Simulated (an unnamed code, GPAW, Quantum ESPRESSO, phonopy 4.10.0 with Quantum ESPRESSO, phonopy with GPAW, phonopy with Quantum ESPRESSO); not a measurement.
**LiHgI3 (Pm-3m): what a setting does to phonons from forces**

Aim: how the phonons of LiHgI3 (Pm-3m) from displaced cells move with one setting, and at what cost.

Calculated with Quantum ESPRESSO 7.5; DFT LDA, scalar-relativistic, plane waves, JTH PAW pseudopotentials (first level).

The structure was built from a prototype and need not be the compound's stable phase.

### Step 1. Starting point

It takes space group Pm-3m (No. 221, cubic). The conventional cell has a = 6.311 Å, b = 6.311 Å, c = 6.311 Å, α = 90.00°, β = 90.00°, γ = 90.00°. Nearest to Li lie 12 I at 4.46 Å. Nearest to Hg lie 6 I at 3.16 Å. Nearest to I lie 2 Hg at 3.16 Å. Farther neighbours and most contacts between anions are not listed.

### Step 2. A probe with smearing

A cheap run with smearing and empty bands tells whether the crystal has a gap, which sets the smearing width and the k meshes later on.

This step: DFT LDA, scalar-relativistic, plane waves, PAW; PAW set soft_1 (unnamed code).

input.yaml

```yaml
crystal:
  lattice:
    - [6.3112, 0.0, 0.0]
    - [0.0, 6.3112, 0.0]
    - [0.0, 0.0, 6.3112]
  atoms:
    - { symbol: Li, position: [0.0, 0.0, 0.0] }
    - { symbol: Hg, position: [0.5, 0.5, 0.5] }
    - { symbol: I, position: [0.5, 0.5, 0.0] }
    - { symbol: I, position: [0.5, 0.0, 0.5] }
    - { symbol: I, position: [0.0, 0.5, 0.5] }
kpoints:
  mp_grid: { grid: [4, 4, 4] }
hamiltonian:
  xc: lda
  pseudopotentials: { kind: paw, paw: { folder: soft_1 }, xc_functional: pbe }
scf:
  occupations: { method: gaussian, width: 0.1 }
output:
  forces: true
  stress: true
  eigenvalues: true
```

Command:

```console
$ dft run input.yaml --threads 4 --pin off --max-ram 9216MiB --backend cpu --events-out ev --progress --plain --runs-dir out
```

Numbers of over 12 decimals in the logs are rounded to 6 here.

Output:

```text
Engine: dft, aarch64-unknown-linux-gnu
Pseudopotentials: kind: paw
Pseudopotential: Li, paw, valence charge 3, recommended cutoff 420 eV (normal), soft_1/Li.paw
Pseudopotential: Hg, paw, valence charge 20, recommended cutoff 420 eV (normal), soft_1/Hg.paw
Pseudopotential: I, paw, valence charge 17, recommended cutoff 420 eV (normal), soft_1/I.paw
Functional definition: SPW92
  exchange = slater_x
  correlation = pw_c
Crystal: 5 atoms, lattice volume = 251.383 Å³
Basis set: ecut = 420 eV, 4945 PW (Γ)
Bands: 45, of which v1, the nominal top of the filled ones, is band 37 counted from 1 (36 counted from 0)
Symmetry: 48 space group operations
Space group: Pm-3m (ITA 221), of the structure as read, at distance tolerance 6.3e-5 Å
k-points: 10 of 64
Non-local potential: Li, projectors of the file, l = 0: 3, l = 1: 2, l = 2: 1
Non-local potential: Hg, projectors of the file, l = 0: 3, l = 1: 2, l = 2: 2, l = 3: 1
[...]
--- Forces (eV/Å), atoms counted from 1 ---
  atom   1  Li    -0.00000000    -0.00000000     0.00000000
  atom   2  Hg     0.00000000    -0.00000000     0.00000000
  atom   3  I      0.00000000     0.00000000     0.00000000
  atom   4  I      0.00000000    -0.00000000    -0.00000000
  atom   5  I      0.00000000     0.00000000    -0.00000000
  max |Σ_I F_I| component: 3.02e-28 eV/Å
--- Stress (GPa, compression-positive) ---
       -3.456015      -0.000000       0.000000
        0.000000      -3.456015      -0.000000
        0.000000      -0.000000      -3.456015
  P = ⅓ Tr σ = -3.4560 GPa (-34.560 kbar)
--- Band table (eV; the first three rows and the last of 10) ---
  k-point 0: bands = [... 33 lower, 1.2646, 1.2646, 1.3889, 1.3889, 1.3889, 4.1928, 7.5718, 7.5718, ... 2 higher]
  k-point 1: bands = [... 33 lower, 1.1947, 1.2038, 1.3566, 1.3566, 2.0415, 4.6135, 6.6267, 7.2549, ... 2 higher]
  k-point 2: bands = [... 33 lower, 1.0847, 1.1458, 1.3536, 1.3536, 3.2136, 5.2673, 5.8142, 7.0534, ... 2 higher]
  k-point 9: bands = [... 33 lower, 1.7950, 1.7950, 1.8766, 1.8766, 4.6495, 4.9793, 5.9503, 5.9503, ... 2 higher]
[key lines of the parts left out:]
SCF converged after 8 iterations
Free energy (F): -35794.197023 eV
Fermi energy:    1.951175 eV
```

Run time: 1.9 s. Hardware: 4 threads of Arm Neoverse V2, shared host; peak memory 0.57 GiB; 6.6 s of CPU time.

Worked out from the results:

```
pressure          : -3.456 GPa
volume per atom   : 50.28 Å³
gap on the k-mesh : 0 eV
```

No gap opens on this mesh, so smearing is kept; the start stands at -3.5 GPa.

### Step 3. Relaxing the cell, Quantum ESPRESSO LDA

A level has its own equilibrium cell, which is sought here; levels that aren't relaxed below take the first one's cell. Plane waves with JTH PAW potentials: the basis doesn't move with the atoms and converges with the cutoff.

This step: DFT LDA, scalar-relativistic, plane waves, JTH PAW pseudopotentials (Quantum ESPRESSO 7.5).

relax.py

```python
import os
import numpy as np
from ase.io import read, write
from ase.calculators.espresso import Espresso, EspressoProfile
from ase.constraints import FixSymmetry
from ase.optimize import BFGS
from ase.filters import FrechetCellFilter

def calculator(label):
    return Espresso(profile=EspressoProfile(command='mpirun -n 4 pw.x -nk 4', pseudo_dir=os.path.abspath('pseudo')), directory=label,
                    pseudopotentials={'Li': 'Li.upf', 'Hg': 'Hg.upf', 'I': 'I.upf'}, kpts=(6, 6, 6),
                    input_data=dict(ecutwfc=68.0, ecutrho=340.0, occupations='smearing', smearing='fd', degauss=0.00735, conv_thr=1e-10,
                                    mixing_beta=0.7, electron_maxstep=200, tprnfor=True, tstress=True))

atoms = read('POSCAR')
atoms.set_constraint(FixSymmetry(atoms, symprec=1e-3))
atoms.calc = calculator('relax')
opt = BFGS(FrechetCellFilter(atoms), trajectory='relax.traj')
if not opt.run(fmax=0.002, steps=80):
    raise RuntimeError('relaxation not converged')
print('cell', atoms.cell.cellpar().round(4), 'volume per atom', round(atoms.get_volume() / len(atoms), 4))
```

POSCAR

```
Li Hg I 
 1.0000000000000000
     6.3112000000000004    0.0000000000000000    0.0000000000000000
     0.0000000000000000    6.3112000000000004    0.0000000000000000
     0.0000000000000000    0.0000000000000000    6.3112000000000004
 Li  Hg  I  
   1   1   3
Direct
  0.0000000000000000  0.0000000000000000  0.0000000000000000
  0.4999999999999999  0.4999999999999999  0.4999999999999999
  0.4999999999999999  0.4999999999999999  0.0000000000000000
  0.4999999999999999  0.0000000000000000  0.4999999999999999
  0.0000000000000000  0.4999999999999999  0.4999999999999999
```

Command:

```console
$ python relax.py
```

Output:

```text
[clock times left out]
Step          Energy          fmax
BFGS:    0   -25854.037928        1.067077
BFGS:    1   -25854.086235        1.046292
BFGS:    2   -25854.612442        0.677180
BFGS:    3   -25854.854440        0.088191
BFGS:    4   -25854.857374        0.023078
BFGS:    5   -25854.857589        0.000568
cell [ 5.7807  5.7807  5.7807 90.     90.     90.    ] volume per atom 38.6347
```

The steps of the relaxation:

```
step  energy less that of the first step (eV)  volume (Å³)
   1                                   0.0000       251.38
   2                                  -0.0483       249.09
   3                                  -0.5745       220.93
   4                                  -0.8165       195.94
   5                                  -0.8194       192.46
   6                                  -0.8197       193.17
```

```
conventional cell, symmetrised  before  after   change
                         a (Å)   6.311  5.781   -8.4 %
                         b (Å)   6.311  5.781   -8.4 %
                         c (Å)   6.311  5.781   -8.4 %
              volume (Å³/atom)   50.28  38.63  -23.2 %
```

The relaxed structure:

```xyz
5
Lattice="5.7807 0.0000 0.0000 0.0000 5.7807 0.0000 0.0000 0.0000 5.7807" Properties=species:S:1:pos:R:3 pbc="T T T"
Li    0.0000    0.0000    0.0000
Hg    2.8904    2.8904    2.8904
I     2.8904    2.8904    0.0000
I     2.8904    0.0000    2.8904
I     0.0000    2.8904    2.8904
```

Worked out from the results:

| Property | Result |
| --- | --- |
| volume per atom | 38.63 Å³ |

The cutoff is raised for this step, since the stress converges more slowly than the forces and a low one would shrink the cell.

### Step 4. Displaced cells, Quantum ESPRESSO LDA (own cell)

At the zone centre all cells move alike, so single atoms of the unit cell are moved, by 0.02 Å along the few directions that symmetry leaves unlike. A plane-wave run of another program serves as the yardstick of the series.

forces.py

```python
import os
import numpy as np
from ase.io import read, write
from ase.calculators.espresso import Espresso, EspressoProfile
from glob import glob

def calculator(label):
    return Espresso(profile=EspressoProfile(command='mpirun -n 4 pw.x -nk 4', pseudo_dir=os.path.abspath('pseudo')), directory=label,
                    pseudopotentials={'Li': 'Li.upf', 'Hg': 'Hg.upf', 'I': 'I.upf'}, kpts=(6, 6, 6),
                    input_data=dict(ecutwfc=50.0, ecutrho=250.0, occupations='smearing', smearing='fd', degauss=0.00735, conv_thr=1e-10,
                                    mixing_beta=0.7, electron_maxstep=200, tprnfor=True, tstress=False))

forces = []
for name in sorted(glob('POSCAR-*')):
    atoms = read(name, format='vasp')
    atoms.calc = calculator(name.replace('POSCAR', 'disp'))
    forces.append(atoms.get_forces())
    print(name, 'energy', round(atoms.get_potential_energy(), 6), 'eV  largest force', round(float(abs(forces[-1]).max()), 5), 'eV/A', flush=True)
np.save('forces.npy', np.array(forces))
```

POSCAR

```
Li Hg I 
 1.0000000000000000
     5.7807297999999978    0.0000000000000000    0.0000000000000000
     0.0000000000000000    5.7807297999999978    0.0000000000000000
     0.0000000000000000    0.0000000000000000    5.7807297999999978
 Li  Hg  I  
   1   1   3
Direct
  0.0000000000000000  0.0000000000000000  0.0000000000000000
  0.5000000000000000  0.5000000000000000  0.5000000000000000
  0.5000000000000000  0.5000000000000000  0.0000000000000000
  0.5000000000000000  0.0000000000000000  0.5000000000000000
  0.0000000000000000  0.5000000000000000  0.5000000000000000
```

displace.py

```python
import phonopy
from phonopy.interface.calculator import read_crystal_structure, write_supercells_with_displacements

cell, info = read_crystal_structure('POSCAR', interface_mode='vasp')
ph = phonopy.Phonopy(cell, supercell_matrix=[1, 1, 1], primitive_matrix='P')
ph.generate_displacements(distance=0.02)
write_supercells_with_displacements('vasp', ph.supercell, ph.supercells_with_displacements)
ph.save('phonopy_disp.yaml')
print(len(ph.supercells_with_displacements), 'displaced supercells of', len(ph.supercell), 'atoms')
```

Command:

```console
$ python displace.py
$ python forces.py
```

Output:

```text
POSCAR-001 energy -25854.852007 eV  largest force 0.01351 eV/A
POSCAR-002 energy -25854.851091 eV  largest force 0.0959 eV/A
POSCAR-003 energy -25854.851198 eV  largest force 0.09638 eV/A
```

The largest force components lie between 0.014 and 0.096 eV/Å. The forces are taken at 50 Ry, well under the cutoff of the relaxation, so they carry a larger basis error.

### Step 5. Force constants by phonopy, Quantum ESPRESSO LDA (own cell)

Forces over shifts give the constants, symmetry fills in the rest, and the drift of the forces is removed so that the acoustic modes vanish at Γ.

phonons.py

```python
import numpy as np
import phonopy

ph = phonopy.load('phonopy_disp.yaml', produce_fc=False, is_nac=False)
f = np.load('forces.npy')
ph.forces = f - f.mean(axis=1, keepdims=True)
ph.produce_force_constants()
ph.symmetrize_force_constants()
ph.run_qpoints([[0, 0, 0]])
print('THz', np.round(ph.qpoints.frequencies[0], 3))
ph.set_irreps([0, 0, 0], degeneracy_tolerance=0.05)
ph.show_irreps()
```

Command:

```console
$ python phonons.py
```

Output:

```text
THz [-4.962 -4.962 -4.962 -0.715 -0.715 -0.715 -0.     0.     0.     1.049
  1.049  1.049  4.228  4.228  4.228]

-------------------------------
  Irreducible representations
-------------------------------
q-point: [0. 0. 0.]
Point group: m-3m
Point group at q-point: m-3m

Original rotation matrices:

     1         2         3         4         5         6
 --------  --------  --------  --------  --------  --------
  1  0  0  -1  0  0   0 -1  0   0  1  0  -1  0  0   1  0  0
  0  1  0   0 -1  0   1  0  0  -1  0  0   0 -1  0   0  1  0
  0  0  1   0  0 -1   0  0  1   0  0 -1   0  0  1   0  0 -1

     7         8         9        10        11        12
 --------  --------  --------  --------  --------  --------
  0  1  0   0 -1  0   1  0  0  -1  0  0   0 -1  0   0  1  0
 -1  0  0   1  0  0   0 -1  0   0  1  0  -1  0  0   1  0  0
  0  0  1   0  0 -1   0  0 -1   0  0  1   0  0 -1   0  0  1

    13        14        15        16        17        18
 --------  --------  --------  --------  --------  --------
 -1  0  0   1  0  0   0  1  0   0 -1  0   0  0  1   0  0 -1
  0  1  0   0 -1  0   1  0  0  -1  0  0   1  0  0  -1  0  0
  0  0 -1   0  0  1   0  0 -1   0  0  1   0  1  0   0 -1  0

    19        20        21        22        23        24
 --------  --------  --------  --------  --------  --------
  0  0  1   0  0 -1   0  0  1   0  0 -1   0  0  1   0  0 -1
  0 -1  0   0  1  0  -1  0  0   1  0  0   0  1  0   0 -1  0
  1  0  0  -1  0  0   0 -1  0   0  1  0  -1  0  0   1  0  0

    25        26        27        28        29        30
 --------  --------  --------  --------  --------  --------
  0  0 -1   0  0  1   0  0 -1   0  0  1   0  0 -1   0  0  1
  1  0  0  -1  0  0   0 -1  0   0  1  0  -1  0  0   1  0  0
  0 -1  0   0  1  0  -1  0  0   1  0  0   0  1  0   0 -1  0

    31        32        33        34        35        36
 --------  --------  --------  --------  --------  --------
  0  0 -1   0  0  1   0  1  0   0 -1  0   1  0  0  -1  0  0
[...]
37        38        39        40        41        42
 --------  --------  --------  --------  --------  --------
[...]
43        44        45        46        47        48
 --------  --------  --------  --------  --------  --------
[...]
Transformation matrix:

 1.000  0.000  0.000
 0.000  1.000  0.000
 0.000  0.000  1.000

Rotation matrices after transformation matrix:

     E         i        C4        S4       C4^2       sgh
 --------  --------  --------  --------  --------  --------
[...]
C4        S4       C4^2       sgh       C2        sgd
 --------  --------  --------  --------  --------  --------
[...]
C4^2       sgh       C2        sgd       C3        S6
 --------  --------  --------  --------  --------  --------
[...]
C2        sgd       C3        S6        C4        S4
 --------  --------  --------  --------  --------  --------
[...]
C3        S6        C2        sgd       C3        S6
 --------  --------  --------  --------  --------  --------
[...]
C4        S4        C3        S6        C4        S4
 --------  --------  --------  --------  --------  --------
[...]
0  1  0   0 -1  0   0  0  1   0  0 -1   0  0  1   0  0 -1
  1  0  0  -1  0  0   1  0  0  -1  0  0   0 -1  0   0  1  0

    C3        S6        C2        sgd       C3        S6
 --------  --------  --------  --------  --------  --------
  0 -1  0   0  1  0  -1  0  0   1  0  0   0 -1  0   0  1  0
  0  0  1   0  0 -1   0  0  1   0  0 -1   0  0 -1   0  0  1
 -1  0  0   1  0  0   0  1  0   0 -1  0   1  0  0  -1  0  0

    C2        sgd       C3        S6        C4        S4
 --------  --------  --------  --------  --------  --------
 -1  0  0   1  0  0   0  1  0   0 -1  0   1  0  0  -1  0  0
  0  0 -1   0  0  1   0  0 -1   0  0  1   0  0 -1   0  0  1
  0 -1  0   0  1  0  -1  0  0   1  0  0   0  1  0   0 -1  0

Character table:

  1 (  -4.962): T1u
    ( 3,   0.0) ( 3, 180.0) ( 1,   0.0) ( 1, 180.0) ( 1, 180.0) ( 1,   0.0)
    ( 1,   0.0) ( 1, 180.0) ( 1, 180.0) ( 1,   0.0) ( 1, 180.0) ( 1,   0.0)
    ( 1, 180.0) ( 1,   0.0) ( 1, 180.0) ( 1,   0.0) ( 0,   0.0) ( 0,   0.0)
    ( 1, 180.0) ( 1,   0.0) ( 0,   0.0) ( 0,   0.0) ( 1,   0.0) ( 1, 180.0)
    ( 0,   0.0) ( 0,   0.0) ( 1, 180.0) ( 1,   0.0) ( 0,   0.0) ( 0,   0.0)
    ( 1,   0.0) ( 1, 180.0) ( 0,   0.0) ( 0,   0.0) ( 1,   0.0) ( 1, 180.0)
    ( 0,   0.0) ( 0,   0.0) ( 1, 180.0) ( 1,   0.0) ( 0,   0.0) ( 0,   0.0)
    ( 1, 180.0) ( 1,   0.0) ( 0,   0.0) ( 0,   0.0) ( 1,   0.0) ( 1, 180.0)

  4 (  -0.715): T2u
    ( 3,   0.0) ( 3, 180.0) ( 1, 180.0) ( 1,   0.0) ( 1, 180.0) ( 1,   0.0)
    ( 1, 180.0) ( 1,   0.0) ( 1, 180.0) ( 1,   0.0) ( 1,   0.0) ( 1, 180.0)
    ( 1, 180.0) ( 1,   0.0) ( 1,   0.0) ( 1, 180.0) ( 0,   0.0) ( 0,   0.0)
    ( 1,   0.0) ( 1, 180.0) ( 0,   0.0) ( 0,   0.0) ( 1, 180.0) ( 1,   0.0)
    ( 0,   0.0) ( 0,   0.0) ( 1,   0.0) ( 1, 180.0) ( 0,   0.0) ( 0,   0.0)
    ( 1, 180.0) ( 1,   0.0) ( 0,   0.0) ( 0,   0.0) ( 1, 180.0) ( 1,   0.0)
    ( 0,   0.0) ( 0,   0.0) ( 1,   0.0) ( 1, 180.0) ( 0,   0.0) ( 0,   0.0)
    ( 1,   0.0) ( 1, 180.0) ( 0,   0.0) ( 0,   0.0) ( 1, 180.0) ( 1,   0.0)

  7 (  -0.000): T1u
[...]
10 (   1.049): T1u
[...]
13 (   4.228): T1u
    ( 3,   0.0) ( 3, 180.0) ( 1,   0.0) ( 1, 180.0) ( 1, 180.0) ( 1,   0.0)
    ( 1,   0.0) ( 1, 180.0) ( 1, 180.0) ( 1,   0.0) ( 1, 180.0) ( 1,   0.0)
    ( 1, 180.0) ( 1,   0.0) ( 1, 180.0) ( 1,   0.0) ( 0,   0.0) ( 0,   0.0)
    ( 1, 180.0) ( 1,   0.0) ( 0,   0.0) ( 0,   0.0) ( 1,   0.0) ( 1, 180.0)
    ( 0,   0.0) ( 0,   0.0) ( 1, 180.0) ( 1,   0.0) ( 0,   0.0) ( 0,   0.0)
    ( 1,   0.0) ( 1, 180.0) ( 0,   0.0) ( 0,   0.0) ( 1,   0.0) ( 1, 180.0)
    ( 0,   0.0) ( 0,   0.0) ( 1, 180.0) ( 1,   0.0) ( 0,   0.0) ( 0,   0.0)
    ( 1, 180.0) ( 1,   0.0) ( 0,   0.0) ( 0,   0.0) ( 1,   0.0) ( 1, 180.0)
```

Worked out from the results:

- highest optical zone-centre mode (no LO-TO term): 141.0 cm⁻¹
- lowest optical zone-centre mode: -165.5 cm⁻¹

No LO-TO term; unit eigenvectors of the mass-weighted matrix. The modes at Γ (shares of kinetic energy by element, %) (negative means imaginary):

```
mode  frequency (cm⁻¹)  symmetry  Li %  Hg %  I %
   1            -165.5       T1u    97     0    3
   2            -165.5       T1u    97     0    3
   3            -165.5       T1u    97     0    3
   4             -23.8       T2u     0     0  100
   5             -23.8       T2u     0     0  100
   6             -23.8       T2u     0     0  100
   7               0.0       T1u     1    34   65
   8               0.0       T1u     1    34   65
   9               0.0       T1u     1    34   65
  10              35.0       T1u     2    42   56
  11              35.0       T1u     2    42   56
  12              35.0       T1u     2    42   56
  13             141.0       T1u     0    24   76
  14             141.0       T1u     0    24   76
  15             141.0       T1u     0    24   76
```

Displacements in mode 1 (-165.5 cm⁻¹), the largest set to 1:
```
Li1  0.00 -0.19  1.00
Hg2  0.00  0.00  0.00
I3   0.00  0.01  0.00
I4   0.00  0.00 -0.03
I5   0.00  0.01 -0.03
```

Displacements in mode 11 (35.0 cm⁻¹), the largest set to 1:
```
Li1  0.07  0.29 -1.00
Hg2 -0.06 -0.25  0.84
I3   0.06  0.24  0.38
I4   0.06 -0.11 -0.83
I5  -0.03  0.24 -0.83
```

The lowest optical mode at Γ is imaginary, 166i cm⁻¹.

### Step 6. Displaced cells, grid spacing 0.13 Å

On a coarse grid the energy ripples as an atom moves between points, which second derivatives magnify. Atomic orbitals (dzp) on a grid make a smaller and less complete basis than plane waves.

This step: DFT LDA, scalar-relativistic, numerical atomic orbitals (dzp), GPAW PAW setups (GPAW 26.7.0).

forces.py

```python
import os
import numpy as np
from ase.io import read, write
from gpaw import GPAW, FermiDirac
from glob import glob
from ase.parallel import parprint, world

def calculator(label):
    return GPAW(mode='lcao', basis='dzp', h=0.13, xc='LDA', kpts={'size': (6, 6, 6), 'gamma': True},
                occupations=FermiDirac(0.1), convergence={'density': 1e-7}, maxiter=200, txt=label + '.txt')

forces = []
for name in sorted(glob('POSCAR-*')):
    atoms = read(name, format='vasp')
    atoms.calc = calculator(name.replace('POSCAR', 'disp'))
    forces.append(atoms.get_forces())
    parprint(name, 'energy', round(atoms.get_potential_energy(), 6), 'eV  largest force', round(float(abs(forces[-1]).max()), 5), 'eV/A', flush=True)
if world.rank == 0:
    np.save('forces.npy', np.array(forces))
```

POSCAR is that of step 4.

displace.py is that of step 4.

Command:

```console
$ python displace.py
$ mpirun -n 4 gpaw python forces.py
```

Output:

```text
POSCAR-001 energy -9.370525 eV  largest force 0.01338 eV/A
POSCAR-002 energy -9.369702 eV  largest force 0.10293 eV/A
POSCAR-003 energy -9.36968 eV  largest force 0.10481 eV/A
```

The largest force components lie between 0.013 and 0.10 eV/Å.

(Continued in part 2 of 3.)

[Host names and launcher messages were left out of these logs when they were recorded.]

[Logs are printed without paths, hosts, clocks, repeated set-up lines and the standing remarks that a program may print on its own settings, such as how far it seeks lower states.]

[Hosts, paths, dates, database ids (printed as entryN), source tags and the programs' standing remarks are cut or masked in the printed files.]
